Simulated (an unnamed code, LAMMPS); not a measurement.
# How settings change the result for liquid mixture of sulfolane and H2O at 380 K (192 atoms), part 2 of 3

Aim: see how far forces, energy, pressure and gap of liquid mixture of sulfolane and H2O at 380 K (192 atoms) move when the settings change, and what each change costs. A setting counts as converged where the r.m.s. difference of forces stays under 1 % of the r.m.s. force.

unnamed code; Kohn-Sham DFT, PBE+D4, PAW (set soft_2), plane waves.

The cell: 28 O, 12 S, 48 C and 104 H. The network of contacts between molecules at the start is that of the classical potential that made the cell. The density was typed from a rule of thumb and may lie off the real one at this temperature. Only the Γ point is sampled, in a cell whose shortest periodic width is 13 Å.

So far. Step 4 (Cutoff 500 eV): Forces differ from the reference by 4.4 meV/Å r.m.s., 0.45 % of their size, within a tolerance of 1 %; the energy by -2.7 meV/atom.

### 5. RPW86 exchange with PBE correlation+rVV10

The model changes to rPW86 exchange with PBE correlation+rVV10: the semilocal functional is swapped along with the treatment of dispersion, so the differences belong to both.

This step: Kohn-Sham DFT, rPW86 exchange with PBE correlation+rVV10, PAW (set soft_2), plane waves (unnamed code).

Input file input.yaml:

```yaml
crystal:
  lattice:
    - [12.92274, 0.0, 0.0]
    - [0.0, 12.92274, 0.0]
    - [0.0, 0.0, 12.92274]
  atoms:
    [... the 192 atom lines of step 3 ...]
kpoints:
  mp_grid: { grid: [1, 1, 1] }
hamiltonian:
  xc: { exchange: rpw86, correlation: pbe }
  dispersion: rvv10
scf:
  occupations: { method: fixed }
output:
  forces: true
  stress: true
  populations: intrinsic
  dos:
    method: { smearing: { sigma: 0.1 } }
    de: 0.1
    projected: { site_lists: { C: [C], H: [H], O: [O], S: [S] } }
  eigenvalues: true
```

Run with:

```sh
$ dft run input.yaml --threads 8 --pin off --max-ram 15872MiB --backend cpu --events-out ev --progress --plain --runs-dir out
```

Numbers of over 12 decimals in the logs are rounded to 6 here.

Log:

```text
[...]
Crystal: 192 atoms, lattice volume = 2158.062 Å³
Basis set: ecut = 420 eV, 42211 PW (Γ), exchange–correlation on 200×200×200 points (8 copies of the dense FFT grid, shifted against one another)
Bands: 460, of which v1, the nominal top of the filled ones, is band 268 counted from 1 (267 counted from 0)
Symmetry: 1 space group operations
[...]
k-points: 1
[...]
rVV10 density: all electrons in the spheres
[...]
SCF iter   1: F=—  HF=-40851.523827 eV  |F-HF|=—  |Δ(HF+E_count)|=         —  Δρ=1.04e-2  dr2=2.29e0  ethr=1.77e-3  ⟨swp⟩=4.0  Hψ=1729  notcnv=0  defer=190
[...]
SCF iter  10: F=—  HF=-40850.833103 eV  |F-HF|=—  |Δ(HF+E_count)|=   1.25e-6  Δρ=3.84e-6  dr2=3.17e-7  ethr=1.93e-10  ⟨swp⟩=2.0  Hψ=541  notcnv=0  defer=190
SCF iter  11: F=-40850.833103 eV  HF=-40850.833103 eV  |F-HF|=5.24e-8  |Δ(HF+E_count)|=   3.77e-7  Δρ=1.72e-6  dr2=6.47e-8  ethr=1.87e-11  ⟨swp⟩=21.0  Hψ=3469  notcnv=0
SCF 1 converged in 11 iterations: F = -40850.833103 eV  dr2 = 6.47e-8
[...]
SCF converged after 11 iterations
Free energy (F): -40850.833103 eV
[...]
Internal energy: -40850.833103 eV  (E = F + TS)
E sigma→0 (E₀):  -40850.833103 eV
Fermi energy:    -0.733062 eV
[...]
Σ components = -40850.833103   (vs F -40850.833103, Δ=0.00e0)
--- Forces (eV/Å), atoms counted from 1 ---
  atom   1  O     -0.78714896    -2.50155650     1.81974096
  atom   2  S      1.58643351     0.72456184    -1.20405011
  atom   3  O      0.08207269    -0.29184043    -0.40910662
  atom   4  C      0.40135636     1.57097215    -0.07256747
[...]
atom 192  H     -0.93295648    -0.02597329    -0.95009480
  max |Σ_I F_I| component: 3.46e-4 eV/Å
--- Stress (GPa, compression-positive) ---
        4.072093       1.227126       0.427962
        1.227125       4.418570       0.085727
        0.427961       0.085726       2.400061
  P = ⅓ Tr σ = 3.6302 GPa (36.302 kbar)
--- Band table (eV) ---
[...]
--- intrinsic populations: 192 sites ---
  site symbol       q [e]
     0      O      6.9352
     1      S      3.9294
     2      O      6.9223
[...]
191      H      0.6089
  spilling = 0.000000 (of n_electrons = 536.000000)
```

Wall time 27 s (8 threads of Intel Xeon Platinum 8375C at 2.90GHz (Ice Lake), shared host); peak memory 3.7 GiB; 3.3 min of CPU time.

Keys that differ from the reference: hamiltonian.dispersion = "rvv10", hamiltonian.xc removed, hamiltonian.xc.correlation = "pbe" and hamiltonian.xc.exchange = "rpw86".

Forces differ from the reference by 104 meV/Å r.m.s., 11 % of their size; the pressure by +0.60 GPa and the gap by -0.25 eV. It took 27 s and 11 cycles; the reference's time can't be set against it, since the two runs asked for unlike analyses.

### 6. Functional PBEsol+D4

PBEsol restores the gradient expansion of exchange for slowly varying densities and usually gives shorter bonds in solids than PBE. Besides, the parameters of the dispersion term change with the functional.

This step: Kohn-Sham DFT, PBEsol+D4, PAW (set soft_2), plane waves (unnamed code).

input.yaml, the sections that differ from step 5:

```yaml
hamiltonian:
  xc: pbesol
  dispersion: d4
output:
  forces: true
  stress: true
  populations: true
  dos:
    method: { smearing: { sigma: 0.15 } }
    de: 0.1
    projected: { site_lists: { C: [C], H: [H], O: [O], S: [S] } }
  eigenvalues: true
# crystal, kpoints, scf: as in step 5
```

Log:

```text
[...]
Crystal: 192 atoms, lattice volume = 2158.062 Å³
Basis set: ecut = 420 eV, 42211 PW (Γ), exchange–correlation on 180×180×180 points (8 copies of the dense FFT grid, shifted against one another)
Bands: 460, of which v1, the nominal top of the filled ones, is band 268 counted from 1 (267 counted from 0)
Symmetry: 1 space group operations
[...]
k-points: 1
[...]
SCF iter   1: F=—  HF=-39789.955876 eV  |F-HF|=—  |Δ(HF+E_count)|=         —  Δρ=5.99e-3  dr2=8.55e-1  ethr=1.77e-3  ⟨swp⟩=5.0  Hψ=1806  notcnv=0  defer=190
[...]
SCF iter  10: F=—  HF=-39789.762031 eV  |F-HF|=—  |Δ(HF+E_count)|=   6.82e-7  Δρ=4.43e-6  dr2=4.03e-7  ethr=2.02e-10  ⟨swp⟩=2.0  Hψ=538  notcnv=0  defer=188
SCF iter  11: F=-39789.762031 eV  HF=-39789.762031 eV  |F-HF|=1.05e-8  |Δ(HF+E_count)|=   2.37e-8  Δρ=1.51e-6  dr2=5.29e-8  ethr=1.87e-11  ⟨swp⟩=20.0  Hψ=3516  notcnv=0
SCF 1 converged in 11 iterations: F = -39789.762031 eV  dr2 = 5.29e-8
[...]
SCF converged after 11 iterations
Free energy (F): -39789.762031 eV
[...]
Internal energy: -39789.762031 eV  (E = F + TS)
E sigma→0 (E₀):  -39789.762031 eV
Fermi energy:    -0.626267 eV
[...]
Σ components = -39789.762031   (vs F -39789.762031, Δ=0.00e0)
--- Forces (eV/Å), atoms counted from 1 ---
  atom   1  O     -0.60525431    -1.90346337     1.57676123
  atom   2  S      1.58446844     0.72802573    -1.18764624
  atom   3  O     -0.56398523    -0.45259249    -0.45912511
  atom   4  C      0.52051851     1.32620191    -0.66653734
[...]
atom 192  H     -0.96223763    -0.02400965    -1.00447754
  max |Σ_I F_I| component: 1.16e-4 eV/Å
--- Stress (GPa, compression-positive) ---
        2.888124       1.272448       0.357531
        1.272448       3.152670       0.204023
        0.357531       0.204023       1.205158
  P = ⅓ Tr σ = 2.4153 GPa (24.153 kbar)
--- Band table (eV) ---
[...]
--- Löwdin populations: 192 sites ---
  site symbol       q [e]
     0      O      6.7606
     1      S      3.9004
     2      O      6.7585
[...]
191      H      0.5943
  spilling = 0.017741 (of n_electrons = 536.000000)
```

Run time: 17 s. Hardware: 8 threads; peak memory 3.1 GiB.

Forces differ from the reference by 135 meV/Å r.m.s., 14 % of their size; the pressure by -0.62 GPa and the gap by +0.053 eV.

### 7. Spin polarised

Spin is switched on, but no starting moments are typed.

This step: Kohn-Sham DFT, PBE+D4, PAW (set soft_2), plane waves (unnamed code).

input.yaml, as its differences from that of step 6:

```diff
@@ -10,3 +10,3 @@
 hamiltonian:
-  xc: pbesol
+  xc: pbe
   dispersion: d4
@@ -14,2 +14,3 @@
   occupations: { method: fixed }
+  lower_state_search: "off"
 output:
@@ -23 +24,3 @@
   eigenvalues: true
+magnetization:
+  spin_polarized: true
```

Log:

```text
[...]
Crystal: 192 atoms, lattice volume = 2158.062 Å³
Basis set: ecut = 420 eV, 42211 PW (Γ), exchange–correlation on 180×180×180 points (8 copies of the dense FFT grid, shifted against one another)
Bands: 460, of which v1, the nominal top of the filled ones, is band 268 counted from 1 (267 counted from 0)
Symmetry: 1 space group operations
[...]
k-points: 1
[...]
SCF iter   1: F=—  HF=-40547.110574 eV  |F-HF|=—  |Δ(HF+E_count)|=         —  Δρ=5.87e-2 (↑5.87e-2 ↓5.87e-2)  dr2=4.00e2  dr2_m=0.00e0  M=0.000 μB ∫|m|=0.000 μB  β_m=0.30  ethr=3.10e-3  ⟨swp⟩=4.0  Hψ=1726  notcnv=0  defer=189
[...]
spin=Collinear: Resta preconditioning applied to the charge; magnetization (m = ρ↑ − ρ↓) channel mixes plain (no charge-response kernel on spin).
SCF iter   2: F=—  HF=-40454.727653 eV  |F-HF|=—  |Δ(HF+E_count)|=    9.24e1  Δρ=3.51e-2 (↑3.51e-2 ↓3.51e-2)  dr2=1.28e2  dr2_m=0.00e0  M=0.000 μB ∫|m|=0.000 μB  β_m=0.48  ethr=3.10e-3  ⟨swp⟩=3.0  Hψ=788  notcnv=0  defer=189
SCF iter   3: F=—  HF=-40412.380254 eV  |F-HF|=—  |Δ(HF+E_count)|=    4.23e1  Δρ=9.86e-3 (↑9.86e-3 ↓9.86e-3)  dr2=5.86e0  dr2_m=0.00e0  M=0.000 μB ∫|m|=0.000 μB  β_m=0.63  ethr=3.10e-3  ⟨swp⟩=3.0  Hψ=781  notcnv=0  defer=188
[...]
SCF iter  12: F=—  HF=-40410.933005 eV  |F-HF|=—  |Δ(HF+E_count)|=   1.34e-6  Δρ=2.71e-6 (↑2.71e-6 ↓2.71e-6)  dr2=6.21e-7  dr2_m=0.00e0  M=0.000 μB ∫|m|=0.000 μB  β_m=0.62  ethr=5.31e-10  ⟨swp⟩=2.0  Hψ=542  notcnv=0  defer=189
SCF iter  13: F=-40410.933005 eV  HF=-40410.933005 eV  |F-HF|=8.96e-9  |Δ(HF+E_count)|=   1.15e-7  Δρ=7.88e-7 (↑7.88e-7 ↓7.88e-7)  dr2=6.32e-8  dr2_m=0.00e0  M=0.000 μB ∫|m|=0.000 μB  ethr=1.87e-11  ⟨swp⟩=18.0  Hψ=3640  notcnv=0
SCF 1 converged in 13 iterations: F = -40410.933005 eV  dr2 = 6.32e-8
[...]
SCF converged after 13 iterations
Magnetization: 0.0000 μB (268.0000 up, 268.0000 down)
Absolute magnetization: 0.0000 μB (∫|ρ↑−ρ↓|)
[...]
Per-site moments (μB) at R_I (Å): [(0.0, 0.587658), (0.0, 0.587658), (0.0, 0.606816), (0.0, 0.421478), (0.0, 0.416262), (0.0, 0.442279), (0.0, 0.426725), (0.0, 0.421478), [...]
Free energy (F): -40410.933005 eV
[...]
Internal energy: -40410.933005 eV  (E = F + TS)
E sigma→0 (E₀):  -40410.933005 eV
Fermi energy:    -0.604679 eV
[...]
Σ components = -40410.933005   (vs F -40410.933005, Δ=0.00e0)
--- Forces (eV/Å), atoms counted from 1 ---
  atom   1  O     -0.69160701    -2.17462942     1.67060182
  atom   2  S      1.62538682     0.69858161    -1.17543490
  atom   3  O     -0.31718705    -0.38048204    -0.44553891
  atom   4  C      0.44860688     1.48529367    -0.30509414
[...]
atom 192  H     -1.00310179    -0.03534738    -1.07840250
  max |Σ_I F_I| component: 4.73e-5 eV/Å
--- Stress (GPa, compression-positive) ---
        3.523538       1.242652       0.422346
        1.242652       3.782061       0.128442
        0.422346       0.128442       1.786438
  P = ⅓ Tr σ = 3.0307 GPa (30.307 kbar)
--- Band table (eV) ---
[...]
--- Löwdin populations: 192 sites ---
  site symbol       q [e]    m [muB]
     0      O      6.7675     0.0000
     1      S      3.8895     0.0000
     2      O      6.7647     0.0000
[...]
191      H      0.5966     0.0000
  spilling = 0.018123 (of n_electrons = 536.000000)
```

The job ended after 20 s (8 threads; peak memory 3.5 GiB).

The program notes that spin was on with no starting moments.

Keys that differ from the reference: magnetization.spin_polarized = true and scf.lower_state_search = "off".

Forces differ from the reference by 0.016 meV/Å r.m.s., 0.0016 % of their size. The run ended on the unpolarised solution; from a start without moments that doesn't show that none is preferred.

The run gave:

| Quantity | Value |
| --- | --- |
| free energy | -40410.9330 eV |
| free energy per atom | -210.4736 eV/atom |
| SCF cycles | 13 |
| pressure | 3.031 GPa |
| r.m.s. force component | 0.982 eV/Å |
| longest force | 4.321 eV/Å |
| Fermi energy | -0.6047 eV |
| gap (highest filled to lowest empty level) | 4.677 eV |
| spilling of the projection | 0.01812 |

Length of the force by element and coordination:

| element | coordination | atoms | mean length of the force (eV/Å) | spread | least | most |
| --- | --- | --- | --- | --- | --- | --- |
| C | all | 48 | 2.15 | 0.917 | 0.754 | 3.78 |
| H | all | 104 | 1.14 | 0.620 | 0.219 | 3.87 |
| O | all | 28 | 1.20 | 0.680 | 0.225 | 2.83 |
| O | 1 | 24 | 1.33 | 0.654 | 0.322 | 2.83 |
| O | 2 | 4 | 0.459 | 0.144 | 0.225 | 0.596 |
| S | all | 12 | 2.05 | 1.10 | 0.771 | 4.32 |

Löwdin charges by element and coordination (they lack the spilled electrons, 0.051 e an atom on average):

| element | coordination | atoms | mean charge (e) | spread | least | most |
| --- | --- | --- | --- | --- | --- | --- |
| C | all | 48 | -0.371 | 0.105 | -0.532 | -0.247 |
| H | all | 104 | 0.223 | 0.0509 | 0.160 | 0.403 |
| O | all | 28 | -0.749 | 0.0145 | -0.771 | -0.717 |
| O | 1 | 24 | -0.750 | 0.0144 | -0.771 | -0.717 |
| O | 2 | 4 | -0.743 | 0.014 | -0.767 | -0.731 |
| S | all | 12 | 2.10 | 0.0297 | 2.06 | 2.16 |

States in the cell by windows of 1 eV, zero at the Fermi level; the larger projections on atomic orbitals stand beside the total:

| from (eV) | to (eV) | total up | total down | C p | O p | H s | S p |
| --- | --- | --- | --- | --- | --- | --- | --- |
| -10 | -9 | 6.2 | 6.2 | 3.9 | 0.4 | 3.0 | 1.2 |
| -9 | -8 | 17.6 | 17.6 | 10.1 | 2.9 | 7.9 | 1.6 |
| -8 | -7 | 6.4 | 6.4 | 5.7 | 2.3 | 2.1 | 1.3 |
| -7 | -6 | 22.6 | 22.6 | 18.6 | 10.2 | 7.4 | 4.2 |
| -6 | -5 | 26.7 | 26.7 | 21.3 | 13.0 | 9.3 | 5.3 |
| -5 | -4 | 21.2 | 21.2 | 16.3 | 12.1 | 6.6 | 4.5 |
| -4 | -3 | 25.2 | 25.2 | 29.7 | 6.7 | 12.0 | 0.4 |
| -3 | -2 | 32.3 | 32.3 | 27.4 | 22.2 | 12.2 | 0.3 |
| -2 | -1 | 32.7 | 32.7 | 10.6 | 46.8 | 5.0 | 0.5 |
| -1 | 0 | 12.5 | 12.5 | 5.8 | 16.9 | 1.1 | 0.1 |
| 0 | 1 | 0.7 | 0.7 | 0.0 | 1.3 | 0.0 | 0.0 |
| 1 | 4 | 0.0 | 0.0 | 0.0 | 0.0 | 0.0 | 0.0 |
| 4 | 5 | 2.8 | 2.8 | 0.6 | 0.4 | 1.8 | 0.4 |

With fixed occupations the program's Fermi level is the highest filled level; weight inside the gap is the broadening of levels at its edges.

Between -24 and -10 eV lie 128 more states.

The levels nearest the highest filled one (over half full), pooled over k-points and spins:

| level less the highest filled one (eV) | occupation |
| --- | --- |
| -0.394 | 1 |
| -0.394 | 1 |
| -0.369 | 1 |
| -0.369 | 1 |
| 0 | 1 |
| 0 | 1 |
| 4.68 | 0 |
| 4.68 | 0 |
| 4.86 | 0 |
| 4.86 | 0 |
| 4.96 | 0 |
| 4.96 | 0 |

### 8. Own harder PAW set (930 eV)

Another set of potentials is tried, to see how much of the result hangs on them. Both sets freeze the same number of core electrons. Besides, the cutoff goes from 420 to 930 eV.

This step: Kohn-Sham DFT, PBE+D4, PAW (dft set), plane waves (unnamed code).

input.yaml, the sections that differ from step 7:

```yaml
hamiltonian:
  xc: pbe
  dispersion: d4
  pseudopotentials: { kind: paw, source: dft }
scf:
  occupations: { method: fixed }
output:
  forces: true
  stress: true
  populations: intrinsic
  dos:
    method: { smearing: { sigma: 0.15 } }
    de: 0.1
    projected: { site_lists: { C: [C], H: [H], O: [O], S: [S] } }
  eigenvalues: true
# crystal, kpoints: as in step 7
# magnetization: removed
```

Log:

```text
[...]
Crystal: 192 atoms, lattice volume = 2158.062 Å³
Basis set: ecut = 930 eV, 138841 PW (Γ), exchange–correlation on 288×288×288 points (8 copies of the dense FFT grid, shifted against one another)
Bands: 460, of which v1, the nominal top of the filled ones, is band 268 counted from 1 (267 counted from 0)
Symmetry: 1 space group operations
[...]
k-points: 1
[...]
SCF iter   1: F=—  HF=-40554.951657 eV  |F-HF|=—  |Δ(HF+E_count)|=         —  Δρ=1.21e-1  dr2=4.14e2  ethr=3.10e-3  ⟨swp⟩=5.0  Hψ=1915  notcnv=0  defer=188
[...]
SCF iter  12: F=—  HF=-40410.877412 eV  |F-HF|=—  |Δ(HF+E_count)|=   1.24e-6  Δρ=5.00e-6  dr2=5.05e-7  ethr=6.39e-10  ⟨swp⟩=2.0  Hψ=545  notcnv=0  defer=190
SCF iter  13: F=-40410.877412 eV  HF=-40410.877412 eV  |F-HF|=2.36e-8  |Δ(HF+E_count)|=   3.69e-8  Δρ=1.98e-6  dr2=8.83e-8  ethr=1.87e-11  ⟨swp⟩=24.0  Hψ=4683  notcnv=0
SCF 1 converged in 13 iterations: F = -40410.877412 eV  dr2 = 8.83e-8
[...]
SCF converged after 13 iterations
Free energy (F): -40410.877412 eV
[...]
Internal energy: -40410.877412 eV  (E = F + TS)
E sigma→0 (E₀):  -40410.877412 eV
Fermi energy:    -0.599220 eV
[...]
Σ components = -40410.877412   (vs F -40410.877412, Δ=0.00e0)
--- Forces (eV/Å), atoms counted from 1 ---
  atom   1  O     -0.68963163    -2.16933166     1.66794416
  atom   2  S      1.63232016     0.69381313    -1.17094270
  atom   3  O     -0.32460571    -0.38122960    -0.44577659
  atom   4  C      0.44074726     1.48431095    -0.28510093
[...]
atom 192  H     -1.01010596    -0.03630345    -1.10006904
  max |Σ_I F_I| component: 1.09e-4 eV/Å
--- Stress (GPa, compression-positive) ---
        3.512616       1.239227       0.426551
        1.239228       3.763614       0.126138
        0.426551       0.126138       1.766788
  P = ⅓ Tr σ = 3.0143 GPa (30.143 kbar)
--- Band table (eV) ---
[...]
--- intrinsic populations: 192 sites ---
  site symbol       q [e]
     0      O      6.9368
     1      S      3.9308
     2      O      6.9240
[...]
191      H      0.6062
  spilling = -0.000000 (of n_electrons = 536.000000)
```

Elapsed: 58 s, on 8 threads; peak memory 9.2 GiB; 7.1 min of CPU time.

Keys that differ from the reference: hamiltonian.pseudopotentials.kind = "paw" and hamiltonian.pseudopotentials.source = "dft".

Forces differ from the reference by 5.8 meV/Å r.m.s., 0.60 % of their size. It took 58 s and 13 cycles; the reference's time can't be set against it, since the two runs asked for unlike analyses.

### 9. Support functions low

With localised support functions most steps grow linearly with size, though the diagonalisation grows faster unless the density matrix is cut; this run measures error and cost at this size.

This step: Kohn-Sham DFT, PBE+D4, PAW (set soft_2), localised support functions (low) (unnamed code).

input.yaml, the sections that differ from step 8:

```yaml
hamiltonian:
  xc: pbe
  dispersion: d4
scf:
  occupations: { method: fixed }
  eigensolver: { kind: { support_functions: { accuracy: low } } }
  max_iter: 150
output:
  forces: true
  stress: true
  populations: true
  dos:
    method: { smearing: { sigma: 0.15 } }
    de: 0.1
    projected: { site_lists: { C: [C], H: [H], O: [O], S: [S] } }
  eigenvalues: true
# crystal, kpoints: as in step 8
```

Log:

```text
Warning: scf.eigensolver.kind.support_functions: disabling space-group detection — the functions' gradient is summed over unrotated k-points, so no spatial operation reduces the k-mesh or symmetrises the density; time reversal is kept, so that k and −k are solved as one point where they differ and the mesh holds both, and exact exchange and, on two spinor components, a DFT+U term hold to it where the run has them: [...]
settings of this run that can trade accuracy for cost: scf.eigensolver.kind.support_functions; scf.eigensolver.kind.support_functions.accuracy: low [...]
[...]
Crystal: 192 atoms, lattice volume = 2158.062 Å³
Basis set: ecut = 420 eV, 42211 PW (Γ), exchange–correlation on 180×180×180 points (8 copies of the dense FFT grid, shifted against one another)
Bands: 322, of which v1, the nominal top of the filled ones, is band 268 counted from 1 (267 counted from 0)
Symmetry: 1 space group operations
k-points: 1
[...]
SCF iter   1: F=—  HF=-40490.714702 eV  |F-HF|=—  |Δ(HF+E_count)|=         —  Δρ=1.20e-1  dr2=4.13e2  ethr=1.00e-1
[...]
SCF iter  12: F=—  HF=-40411.660045 eV  |F-HF|=—  |Δ(HF+E_count)|=   5.07e-3  Δρ=5.51e-5  dr2=7.49e-5  ethr=3.09e-8  κ⁻¹=1.8e-4(r=7)
SCF iter  13: F=-40411.661969 eV  HF=-40411.661976 eV  |F-HF|=7.26e-6  |Δ(HF+E_count)|=   1.93e-3  Δρ=2.09e-5  dr2=1.89e-5  ethr=1.40e-8
SCF 1 converged in 13 iterations: F = -40411.688606 eV  dr2 = 1.89e-5
[...]
output.dos: on the support functions the solved levels are converged up to 6.375 eV from the Fermi level, so that the curves end at 5.499 eV, below the run's highest bands: a larger scf.n_extra_bands or scf.max_iter (beside forces or a stress its default or more) can extend them
SCF converged after 13 iterations
Stability not checked: this state was not tested for a lower state beside it, because the mixer in use, unlike msr1, does not test its closes by its own steps (another_mixer; see scf.mixing.algorithm and scf.lower_state_search)
Free energy (F): -40411.688606 eV
[...]
Internal energy: -40411.688606 eV  (E = F + TS)
E sigma→0 (E₀):  -40411.688606 eV
Fermi energy:    -0.603603 eV
[...]
Σ components = -40411.688606   (vs F -40411.688606, Δ=0.00e0)
--- Forces (eV/Å), atoms counted from 1 ---
  atom   1  O     -0.69002848    -2.16937113     1.66746704
  atom   2  S      1.62572863     0.69497532    -1.17321813
  atom   3  O     -0.32052438    -0.37997039    -0.44527295
  atom   4  C      0.44974058     1.48714950    -0.29632941
[...]
atom 192  H     -1.01173031    -0.03696363    -1.09788198
  max |Σ_I F_I| component: 5.70e-3 eV/Å
--- Stress (GPa, compression-positive) ---
        3.498393       1.240061       0.425848
        1.240060       3.752245       0.125297
        0.425849       0.125299       1.754644
  P = ⅓ Tr σ = 3.0018 GPa (30.018 kbar)
--- Band table (eV) ---
[...]
--- Löwdin populations: 192 sites ---
  site symbol       q [e]
     0      O      6.7671
     1      S      3.8898
     2      O      6.7641
[...]
191      H      0.5968
  spilling = 0.018138 (of n_electrons = 536.000000)
[...]
```

The job ended after 81 s (8 threads; peak memory 3.7 GiB).

The program notes that the band table was not solved further than the SCF left it and it switched symmetry off.

Keys that differ from the reference: support_functions.accuracy = "low" and scf.max_iter = 150.

Forces differ from the reference by 6.1 meV/Å r.m.s., 0.62 % of their size, within a tolerance of 1 %; the energy by -3.9 meV/atom and the pressure by -0.029 GPa. It took 81 s and 13 cycles; the reference's time can't be set against it, since the two runs asked for unlike analyses.

(Continued in part 3 of 3.)

[Logs are printed without paths, hosts, clocks, repeated set-up lines and the standing remarks that a program may print on its own settings, such as how far it seeks lower states.]

[Hosts, paths, dates, database ids (printed as entryN), source tags and the programs' standing remarks are cut or masked in the printed files.]
